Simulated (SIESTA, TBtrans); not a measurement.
# Transport through 1 layer of NaF(001) between Nb(100) leads, first of a series, part 2 of 4

How does the conductance change along a series of junctions, the first being 1 layer of NaF(001) between Nb(100) leads? The current runs along the third cell vector; the first and last atoms are layers of the leads.

SIESTA 5.4.2 and TBtrans 5.4.2; PBEsol, numerical atomic orbitals (SZP), PseudoDojo norm-conserving files converted to PSML; Green functions with half-infinite leads (the session's first sound run).

So far. Step 2 (One principal layer of the lead): SIESTA lists orbital radii in bohr. The longest on the lead's atoms, 7.91 bohr, is 4.18 Å, so two such orbitals overlap up to 8.37 Å; the nearest atoms of layers two apart are 8.63 Å apart. The projectors of the pseudopotentials let the Hamiltonian reach a little farther than the overlap. Step 3 (Self-consistent junction, 0 V, 15 atoms, case layers 1): This run is periodic; the leads' self-energies come in only at the next step.

**4. Transmission at zero bias, 15 atoms, case layers 1**

This step: PBEsol, numerical atomic orbitals (SZP), PseudoDojo norm-conserving files converted to PSML; Hamiltonian of the periodic cell between leads' self-energies (TBtrans 5.4.2).

With the Hamiltonian fixed, the transmission follows on an energy grid along the real axis; no further self-consistency is needed.

TBT.fdf

```
TS.Voltage 0 eV
TBT.HS DEV.TSHS
%block TBT.k
  16 0 0 0.0
  0 16 0 0.0
  0 0 1 0.0
%endblock TBT.k
%block TBT.Contour.line
  from -1.02 eV to 1.02 eV
  delta 0.04 eV
  method mid-rule
%endblock TBT.Contour.line
TBT.T.Bulk true
TBT.DOS.Gf true
TBT.T.Eig 0
TBT.Elecs.Eta 0.0001 eV
%include DEV.fdf
```

Launch:

```
$ OMP_NUM_THREADS=1 mpirun -n 4 tbtrans TBT.fdf > s0.tbt0.out
```

The log of the run:

```text
[set-up: chosen lines alone; mixer, timer, moment and ruler lines and repeats of a warning are left out throughout]
                           *  WELCOME TO TBtrans  *
reinit: Reading from file TBT.fdf
reinit: System Label: DEV
tbt: Number of transport k-points = 130
tbt: Electronic temperature (reference)             =  300.0000 K
tbt: No applied bias
tbt:           >> Electrodes <<
tbt: >> Left
tbt:   Chemical shift                               =    0.000000 eV
tbt:   Electronic temperature                       =  300.000000 K
tbt:   Electrode self-energy imaginary Eta          =  0.1000E-03 eV
tbt: >> Right
tbt:   Chemical shift                               =    0.000000 eV
tbt:   Electronic temperature                       =  300.000000 K
tbt:   Electrode self-energy imaginary Eta          =  0.1000E-03 eV
ts:              >> TBtrans contour <<
 Left principal cell is perfect!
 Right principal cell is perfect!
Region (7): [A]-device
  [ 5 -- 11 ]
  [ 1 -- 4 ]
  [ 5 -- 9 ]
  [ 12 -- 15 ]
  [ 8 -- 11 ]
Region (2): [TRI] device region
tbt: [memory] sum of electrode and sparse: 4.349 MB
tbt: Estimated file size of DEV.TBT.nc: 4.789 MB
[...]
Currents (ensure entire Fermi function window):
Left -> Right, V [V] / I [A]:  0.00000     V /  0.00000     A
Left -> Right, V [V] / P [W]:  0.00000     V /  0.00000     W
```

Elapsed: 30 s, on 4 MPI ranks of Arm Neoverse V2, shared host; peak memory 0.18 GiB.

Numbers from this step:

```
transmission at the Fermi level : 0.1944
open channels of the lead       : 2.744
conductance                     : 0.1916 G₀
conductance per area            : 1.35e14 S/m²
```

One spin. Transmission against energy, zero at the Fermi level:

energy (eV), transmission and a bar from the least value:
```
   -1.000      0.069 ##
   -0.960      0.054 
   -0.880      0.076 ###
   -0.840      0.086 ####
   -0.800      0.077 ###
   -0.720      0.090 ####
   -0.680      0.105 ######
   -0.640      0.104 ######
   -0.560      0.089 ####
   -0.520      0.077 ###
   -0.440      0.119 ########
   -0.400      0.125 ########
   -0.360      0.113 #######
   -0.280      0.146 ###########
   -0.240      0.142 ###########
   -0.200      0.146 ###########
   -0.120      0.169 ##############
   -0.080      0.170 ##############
   -0.040      0.165 #############
    0.000      0.194 #################
    0.040      0.192 ################
    0.080      0.261 #########################
    0.120      0.305 ##############################
    0.200      0.240 ######################
    0.240      0.211 ###################
    0.280      0.187 ################
    0.360      0.102 ######
    0.400      0.123 ########
    0.440      0.122 ########
    0.480      0.160 #############
    0.520      0.135 ##########
    0.560      0.143 ###########
    0.640      0.094 #####
    0.680      0.095 #####
    0.720      0.097 #####
    0.800      0.101 ######
    0.840      0.097 #####
    0.880      0.096 #####
    0.960      0.111 #######
    1.000      0.109 #######
```

At the mean Fermi level; k in fractions of b1, b2. Transmission by k, the first 40 of 130 rows:

```csv
k1,k2,weight,t
-0.4375,0,0.007812,0.3028
-0.375,0,0.007812,0.1576
-0.3125,0,0.007812,0.1731
-0.25,0,0.007812,0.3921
-0.1875,0,0.007812,0.9092
-0.125,0,0.007812,0.267
-0.0625,0,0.007812,3.40e-4
0,0,0.003906,2.25e-5
0.5,0,0.003906,0.5115
-0.4375,0.0625,0.007812,0.5106
-0.375,0.0625,0.007812,0.2159
-0.3125,0.0625,0.007812,0.2962
-0.25,0.0625,0.007812,0.05898
-0.1875,0.0625,0.007812,0.03542
-0.125,0.0625,0.007812,0.6913
-0.0625,0.0625,0.007812,0.2485
0,0.0625,0.007812,3.40e-4
0.0625,0.0625,0.007812,0.2485
0.125,0.0625,0.007812,0.6913
0.1875,0.0625,0.007812,0.03542
0.25,0.0625,0.007812,0.05898
0.3125,0.0625,0.007812,0.2962
0.375,0.0625,0.007812,0.2159
0.4375,0.0625,0.007812,0.5106
0.5,0.0625,0.007812,0.8126
-0.4375,0.125,0.007812,0.2101
-0.375,0.125,0.007812,0.2075
-0.3125,0.125,0.007812,0.1989
-0.25,0.125,0.007812,0.1187
-0.1875,0.125,0.007812,0.06211
-0.125,0.125,0.007812,0.3003
-0.0625,0.125,0.007812,0.6913
0,0.125,0.007812,0.267
0.0625,0.125,0.007812,0.6913
0.125,0.125,0.007812,0.3003
0.1875,0.125,0.007812,0.06211
0.25,0.125,0.007812,0.1187
0.3125,0.125,0.007812,0.1989
0.375,0.125,0.007812,0.2075
0.4375,0.125,0.007812,0.2101
```

Mulliken DOS an atom, one spin over height of the atomic layer and energy from the Fermi level.

Ten even steps from '_' (0.02 states/eV) to '@' (1.77 states/eV), each cell a mean:
```
__::__::__..
__::__::__..
__::__::__..
__::__::__..
..++__==....
..**__**....
::**__**::..
::##__##::..
::%%__%%::::
--@@__@@--::
::##__##::::
::==__==::--
::==__==----
--==__==----
--==__==----
::==__--::--
::--__--::--
::--__==----
::--__--::--
::--__--::--
----__------
::--__--::--
```
Columns: height of the atomic layer (Å) from 7.47 to 17.4 (not evenly spaced); rows upwards: energy from the Fermi level (eV) from -1 to 1.

One spin. The open channels of the lead by energy, zero at the Fermi level:

| energy (eV) | open channels of the lead |
| --- | --- |
| -1.000 | 1.92 |
| -0.920 | 1.89 |
| -0.800 | 1.94 |
| -0.720 | 1.89 |
| -0.600 | 1.95 |
| -0.520 | 2.29 |
| -0.440 | 2.48 |
| -0.320 | 2.92 |
| -0.240 | 3.23 |
| -0.160 | 3.24 |
| -0.040 | 3.01 |
| 0.000 | 2.74 |
| 0.040 | 2.67 |
| 0.160 | 2.26 |
| 0.240 | 2.07 |
| 0.320 | 1.85 |
| 0.440 | 1.69 |
| 0.520 | 1.63 |
| 0.600 | 1.44 |
| 0.720 | 1.37 |
| 0.800 | 1.37 |
| 0.920 | 1.43 |
| 1.000 | 1.32 |

One spin; device region. The density of states, device by energy, zero at the Fermi level; read off at these points:

| energy (eV) | density of states, device (states/eV) |
| --- | --- |
| -1.000 | 2.88 |
| -0.920 | 2.92 |
| -0.840 | 3.86 |
| -0.800 | 2.83 |
| -0.720 | 2.80 |
| -0.600 | 3.11 |
| -0.520 | 2.93 |
| -0.440 | 3.38 |
| -0.320 | 3.49 |
| -0.240 | 3.37 |
| -0.160 | 3.37 |
| -0.040 | 3.26 |
| 0.000 | 3.74 |
| 0.040 | 3.55 |
| 0.120 | 5.57 |
| 0.160 | 4.93 |
| 0.240 | 4.08 |
| 0.280 | 4.88 |
| 0.320 | 4.21 |
| 0.400 | 4.17 |
| 0.440 | 3.13 |
| 0.520 | 2.81 |
| 0.560 | 4.21 |
| 0.600 | 2.13 |
| 0.720 | 1.57 |
| 0.800 | 1.64 |
| 0.920 | 1.36 |
| 1.000 | 1.23 |

The conductance is 0.192 G0. By hand: With G0 = 2e²/h = 77.48 µS, G = 0.192 × 77.48 µS = 14.8 µS, a resistance of 67.4 kΩ a cell. Per area that is a resistance of 0.00742 Ω µm², or 6.91 fΩ m² once the contact resistance of the lead's 2.789 channels (thermal mean) is taken off.

**5. The junction at zero bias, 16 atoms, case layers 2**

This step: PBEsol, numerical atomic orbitals (SZP), PseudoDojo norm-conserving files converted to PSML; periodic run of the junction (SIESTA 5.4.2).

System of this step: 2 layers of NaF(001) between Nb(100) leads. The cell holds 16 atoms: 12 Nb, 2 F and 2 Na. Cell: a = 3.320 Å, b = 3.320 Å, c = 25.560 Å, α = 90.0°, β = 90.0°, γ = 90.0°. Regions: left electrode layer, 4 atoms (4 Nb); scattering region, 8 atoms (4 Nb, 2 F and 2 Na); right electrode layer, 4 atoms (4 Nb). The structure's axis is c.

Changed here: layers 2.

DEV.fdf

```
SystemLabel DEV
NumberOfAtoms 16
NumberOfSpecies 3
%block ChemicalSpeciesLabel
  1 41 Nb
  2 9 F
  3 11 Na
%endblock ChemicalSpeciesLabel
LatticeConstant 1.0 Ang
%block LatticeVectors
  3.320000 0.000000 0.000000
  0.000000 3.320000 0.000000
  0.000000 0.000000 25.560000
%endblock LatticeVectors
AtomicCoordinatesFormat Ang
%block AtomicCoordinatesAndAtomicSpecies
  0.000000 0.000000 0.830000 1
  1.660000 1.660000 2.490000 1
  0.000000 0.000000 4.150000 1
  1.660000 1.660000 5.810000 1
  0.000000 0.000000 7.470000 1
  1.660000 1.660000 9.130000 1
  1.660000 1.660000 11.630000 2
  0.000000 0.000000 11.630000 3
  0.000000 0.000000 13.930000 2
  1.660000 1.660000 13.930000 3
  0.000000 0.000000 16.430000 1
  1.660000 1.660000 18.090000 1
  0.000000 0.000000 19.750000 1
  1.660000 1.660000 21.410000 1
  0.000000 0.000000 23.070000 1
  1.660000 1.660000 24.730000 1
%endblock AtomicCoordinatesAndAtomicSpecies
XC.Functional GGA
XC.Authors PBEsol
PAO.BasisSize SZP
PAO.EnergyShift 0.01 Ry
PAO.SplitNorm 0.15
Mesh.Cutoff 300 Ry
ElectronicTemperature 300 K
Spin non-polarized
MaxSCFIterations 200
SCF.MustConverge true
SCF.DM.Tolerance 0.0001
SCF.H.Tolerance 0.001 eV
SCF.Mixer.Method Pulay
SCF.Mixer.Weight 0.05
SCF.Mixer.History 10
WriteMullikenPop 1
%block kgrid.MonkhorstPack
  8 0 0 0.0
  0 8 0 0.0
  0 0 2 0.0
%endblock kgrid.MonkhorstPack
%block TS.Elecs
  Left
  Right
%endblock TS.Elecs
%block TS.Elec.Left
  HS ELEC.TSHS
  DM-init bulk
  chemical-potential Left
  semi-inf-direction -A3
  electrode-position 1
  bulk true
  Eta 0.0001 eV
  Out-of-core true
  tbt.Out-of-core false
%endblock TS.Elec.Left
%block TS.Elec.Right
  HS ELEC.TSHS
  DM-init bulk
  chemical-potential Right
  semi-inf-direction +A3
  electrode-position end -1
  bulk true
  Eta 0.0001 eV
  Out-of-core true
  tbt.Out-of-core false
%endblock TS.Elec.Right
%block TS.ChemPots
  Left
  Right
%endblock TS.ChemPots
%block TS.ChemPot.Left
  mu V/2
  contour.eq
    begin
      C-Left
      T-Left
    end
%endblock TS.ChemPot.Left
%block TS.Contour.C-Left
  part circle
  from -80.0 eV + V/2 to -10 kT + V/2
  points 40
  method g-legendre
%endblock TS.Contour.C-Left
%block TS.Contour.T-Left
  part tail
  from prev to inf
  points 10
  method g-fermi
%endblock TS.Contour.T-Left
%block TS.ChemPot.Right
  mu -V/2
  contour.eq
    begin
      C-Right
      T-Right
    end
%endblock TS.ChemPot.Right
%block TS.Contour.C-Right
  part circle
  from -80.0 eV - V/2 to -10 kT - V/2
  points 40
  method g-legendre
%endblock TS.Contour.C-Right
%block TS.Contour.T-Right
  part tail
  from prev to inf
  points 10
  method g-fermi
%endblock TS.Contour.T-Right
TS.Elecs.Neglect.Principal true
TS.Contours.Eq.Pole 2.5 eV
%block TS.Contours.nEq
  neq
%endblock TS.Contours.nEq
%block TS.Contour.nEq.neq
  part line
  from -|V|/2 - 5 kT to |V|/2 + 5 kT
  delta 0.02 eV
  method mid-rule
%endblock TS.Contour.nEq.neq
Diag.ParallelOverK true
SaveElectrostaticPotential true
DM.UseSaveDM true
SolutionMethod diagon
TS.HS.Save true
```

Launch:

```
$ OMP_NUM_THREADS=1 mpirun -n 4 siesta DEV.fdf > s1.scf0.out
```

The log of the run:

```text
[...]
initatomlists: Number of atoms, orbitals, and projectors:     16   190   258
siesta: k-grid: Number of k-points = 77
Attempting to read DM from file... Failed...
InitMesh: MESH = 36 x 36 x 270 = 349920
[...]
iscf     Eharris(eV)        E_KS(eV)     FreeEng(eV)     dDmax    Ef(eV) dHmax(eV)
[...]
scf:   26   -24136.715090   -24136.714989   -24136.758879  0.000435 -3.990347  0.005587
   scf:   27   -24136.714984   -24136.714987   -24136.758880  0.000065 -3.990389  0.003234
   scf:   28   -24136.714986   -24136.714988   -24136.758878  0.000116 -3.990342  0.013164
   scf:   29   -24136.715022   -24136.715007   -24136.758882  0.000062 -3.990406  0.000848
[...]
SCF Convergence by DM+H criterion
max |DM_out - DM_in|         :     0.0000617627
max |H_out - H_in|      (eV) :     0.0008483764
SCF cycle converged after 29 iterations
siesta:         Total =  -24136.715007
siesta:         Fermi =      -3.990406
Job completed
```

Run time: 45 s. Hardware: 4 MPI ranks; peak memory 0.95 GiB.

Counted from each run's Fermi level, the end layer's on-site energies lie 7.8e-4 eV from those of the bulk electrode, a small step on average. The largest force on an atom between the electrode layers is 1.2 eV/Å, so this geometry lies well off its minimum at this level.

**6. Transmission at zero bias, 16 atoms, case layers 2**

This step: PBEsol, numerical atomic orbitals (SZP), PseudoDojo norm-conserving files converted to PSML; Hamiltonian of the periodic cell between leads' self-energies (TBtrans 5.4.2).

TBT.fdf is that of step 4.

Launch:

```
$ OMP_NUM_THREADS=1 mpirun -n 4 tbtrans TBT.fdf > s1.tbt0.out
```

The log of the run:

```text
[set-up: chosen lines alone; mixer, timer, moment and ruler lines and repeats of a warning are left out throughout]
                           *  WELCOME TO TBtrans  *
reinit: Reading from file TBT.fdf
reinit: System Label: DEV
tbt: Number of transport k-points = 130
tbt: Electronic temperature (reference)             =  300.0000 K
tbt: No applied bias
tbt:           >> Electrodes <<
tbt: >> Left
tbt:   Chemical shift                               =    0.000000 eV
tbt:   Electronic temperature                       =  300.000000 K
[...]
tbt:   Chemical shift                               =    0.000000 eV
tbt:   Electronic temperature                       =  300.000000 K
tbt:   Electrode self-energy imaginary Eta          =  0.1000E-03 eV
ts:              >> TBtrans contour <<
 Left principal cell is perfect!
 Right principal cell is perfect!
Region (8): [A]-device
  [ 5 -- 12 ]
  [ 1 -- 4 ]
  [ 13 -- 16 ]
  [ 8 -- 12 ]
Region (2): [TRI] device region
tbt: [memory] sum of electrode and sparse: 4.323 MB
tbt: Estimated file size of DEV.TBT.nc: 4.890 MB
[...]
Currents (ensure entire Fermi function window):
Left -> Right, V [V] / I [A]:  0.00000     V /  0.00000     A
Left -> Right, V [V] / P [W]:  0.00000     V /  0.00000     W
```

Run time: 30 s. Hardware: 4 MPI ranks; peak memory 0.19 GiB.

One spin. Transmission against energy, zero at the Fermi level:

```
energy (eV)  transmission
     -1.000        6.8e-4
     -0.960        7.1e-4
     -0.880       0.00134
     -0.840        9.6e-4
     -0.800       0.00124
     -0.720       0.00292
     -0.680       0.00360
     -0.640       0.00912
     -0.560        0.0519
     -0.520       0.00285
     -0.440       0.00411
     -0.400       0.00730
     -0.360        0.0112
     -0.280       0.00689
     -0.240       0.00813
     -0.200       0.00884
     -0.160        0.0249
     -0.120        0.0189
     -0.080        0.0197
     -0.040        0.0225
      0.000        0.0268
      0.040        0.0286
      0.080        0.0377
      0.120        0.0298
      0.200        0.0216
      0.240        0.0139
      0.280        0.0183
      0.360        0.0151
      0.400       0.00518
      0.440        0.0530
      0.480        0.0592
      0.520        0.0573
      0.560        0.0518
      0.640        0.0469
      0.680        0.0513
      0.720        0.0543
      0.760        0.0547
      0.800        0.0537
      0.840        0.0502
      0.880        0.0481
      0.960        0.0587
      1.000        0.0690
```

The conductance is 0.0263 G0, 0.14 times that of the case layers 1. Per area that is a resistance of 0.0540 Ω µm².

**7. Self-consistent junction, 0 V, 19 atoms, case layers 3**

This step: PBEsol, numerical atomic orbitals (SZP), PseudoDojo norm-conserving files converted to PSML; periodic run of the junction (SIESTA 5.4.2).

System of this step: 3 layers of NaF(001) between Nb(100) leads. The cell holds 19 atoms: 13 Nb, 3 F and 3 Na. Cell: a = 3.320 Å, b = 3.320 Å, c = 29.520 Å, α = 90.0°, β = 90.0°, γ = 90.0°. Regions: left electrode layer, 4 atoms (4 Nb); scattering region, 11 atoms (5 Nb, 3 F and 3 Na); right electrode layer, 4 atoms (4 Nb). The structure's axis is c.

Changed here: layers 3.

Changes to DEV.fdf since step 5:

```diff
@@ -1,3 +1,3 @@
 SystemLabel DEV
-NumberOfAtoms 16
+NumberOfAtoms 19
 NumberOfSpecies 3
@@ -12,3 +12,3 @@
   0.000000 3.320000 0.000000
-  0.000000 0.000000 25.560000
+  0.000000 0.000000 29.520000
 %endblock LatticeVectors
@@ -26,8 +26,11 @@
   1.660000 1.660000 13.930000 3
-  0.000000 0.000000 16.430000 1
-  1.660000 1.660000 18.090000 1
-  0.000000 0.000000 19.750000 1
-  1.660000 1.660000 21.410000 1
-  0.000000 0.000000 23.070000 1
-  1.660000 1.660000 24.730000 1
+  1.660000 1.660000 16.230000 2
+  0.000000 0.000000 16.230000 3
+  1.660000 1.660000 18.730000 1
+  0.000000 0.000000 20.390000 1
+  1.660000 1.660000 22.050000 1
+  0.000000 0.000000 23.710000 1
+  1.660000 1.660000 25.370000 1
+  0.000000 0.000000 27.030000 1
+  1.660000 1.660000 28.690000 1
 %endblock AtomicCoordinatesAndAtomicSpecies
```

Launch:

```
$ OMP_NUM_THREADS=1 mpirun -n 4 siesta DEV.fdf > s2.scf0.out
```

The log of the run:

```text
[...]
initatomlists: Number of atoms, orbitals, and projectors:     19   220   297
siesta: k-grid: Number of k-points = 77
Attempting to read DM from file... Failed...
InitMesh: MESH = 36 x 36 x 320 = 414720
[...]
iscf     Eharris(eV)        E_KS(eV)     FreeEng(eV)     dDmax    Ef(eV) dHmax(eV)
[...]
scf:   28   -27741.164510   -27741.164508   -27741.219836  0.000155 -3.954154  0.003107
   scf:   29   -27741.164509   -27741.164509   -27741.219836  0.000017 -3.954187  0.002667
   scf:   30   -27741.164510   -27741.164509   -27741.219836  0.000018 -3.954185  0.001393
   scf:   31   -27741.164510   -27741.164510   -27741.219836  0.000014 -3.954190  0.000676
[...]
SCF Convergence by DM+H criterion
max |DM_out - DM_in|         :     0.0000142582
max |H_out - H_in|      (eV) :     0.0006763003
SCF cycle converged after 31 iterations
siesta:         Total =  -27741.164510
siesta:         Fermi =      -3.954190
Job completed
```

It took 62 s on 4 MPI ranks; peak memory 1 GiB.

Counted from each run's Fermi level, the end layer's on-site energies lie 0.0044 eV from those of the bulk electrode, a small step on average. The largest force on an atom between the electrode layers is 1.2 eV/Å, so this geometry lies well off its minimum at this level.

**8. T(E) at 0 V, 19 atoms, case layers 3**

This step: PBEsol, numerical atomic orbitals (SZP), PseudoDojo norm-conserving files converted to PSML; Hamiltonian of the periodic cell between leads' self-energies (TBtrans 5.4.2).

TBT.fdf is that of step 6.

Launch:

```
$ OMP_NUM_THREADS=1 mpirun -n 4 tbtrans TBT.fdf > s2.tbt0.out
```

The log of the run:

```text
[set-up: chosen lines alone; mixer, timer, moment and ruler lines and repeats of a warning are left out throughout]
                           *  WELCOME TO TBtrans  *
reinit: Reading from file TBT.fdf
reinit: System Label: DEV
tbt: Number of transport k-points = 130
tbt: Electronic temperature (reference)             =  300.0000 K
tbt: No applied bias
tbt:           >> Electrodes <<
tbt: >> Left
tbt:   Chemical shift                               =    0.000000 eV
tbt:   Electronic temperature                       =  300.000000 K
[...]
tbt:   Chemical shift                               =    0.000000 eV
tbt:   Electronic temperature                       =  300.000000 K
tbt:   Electrode self-energy imaginary Eta          =  0.1000E-03 eV
ts:              >> TBtrans contour <<
 Left principal cell is perfect!
 Right principal cell is perfect!
Region (11): [A]-device
  [ 5 -- 15 ]
  [ 1 -- 4 ]
  [ 16 -- 19 ]
  [ 12 -- 15 ]
Region (3): [TRI] device region
tbt: [memory] sum of electrode and sparse: 4.813 MB
tbt: Estimated file size of DEV.TBT.nc: 5.649 MB
[...]
Currents (ensure entire Fermi function window):
Left -> Right, V [V] / I [A]:  0.00000     V /  0.00000     A
Left -> Right, V [V] / P [W]:  0.00000     V /  0.00000     W
```

It took 31 s on 4 MPI ranks; peak memory 0.2 GiB.

One spin. Table of transmission by energy, zero at the Fermi level:

| energy (eV) | transmission |
| --- | --- |
| -1.000 | 2.1e-4 |
| -0.960 | 2.9e-4 |
| -0.880 | 4.4e-4 |
| -0.840 | 2.1e-4 |
| -0.800 | 3.5e-4 |
| -0.720 | 6.0e-4 |
| -0.680 | 5.4e-4 |
| -0.640 | 0.00166 |
| -0.560 | 0.0256 |
| -0.520 | 4.3e-4 |
| -0.480 | 0.00914 |
| -0.440 | 6.1e-4 |
| -0.400 | 0.00120 |
| -0.360 | 0.0210 |
| -0.280 | 0.00125 |
| -0.240 | 0.00156 |
| -0.200 | 0.00182 |
| -0.120 | 0.00538 |
| -0.080 | 0.00600 |
| -0.040 | 0.00738 |
| 0.000 | 0.0111 |
| 0.040 | 0.0146 |
| 0.080 | 0.0215 |
| 0.120 | 0.0279 |
| 0.160 | 0.0298 |
| 0.200 | 0.0168 |
| 0.240 | 0.0161 |
| 0.280 | 0.0196 |
| 0.360 | 0.00395 |
| 0.400 | 0.0165 |
| 0.440 | 0.0367 |
| 0.520 | 0.0496 |
| 0.560 | 0.0550 |
| 0.640 | 0.0508 |
| 0.680 | 0.0480 |
| 0.720 | 0.0461 |
| 0.800 | 0.0431 |
| 0.840 | 0.0432 |
| 0.880 | 0.0586 |
| 0.960 | 0.0870 |
| 1.000 | 0.0981 |

The conductance is 0.0116 G0, 0.060 times that of the case layers 1. The thermopower is negative, since T(E) rises through the Fermi level. Per area that is a resistance of 0.123 Ω µm².

(Part 2 of 4 ends here.)

[Logs are printed without paths, hosts, clocks, repeated set-up lines and the standing remarks that a program may print on its own settings, such as how far it seeks lower states.]

[Hosts, paths, dates, database ids (printed as entryN), source tags and the programs' standing remarks are cut or masked in the printed files.]

[The hand estimate by Mott's formula is printed only where it lies within 25 % of the full integral.]
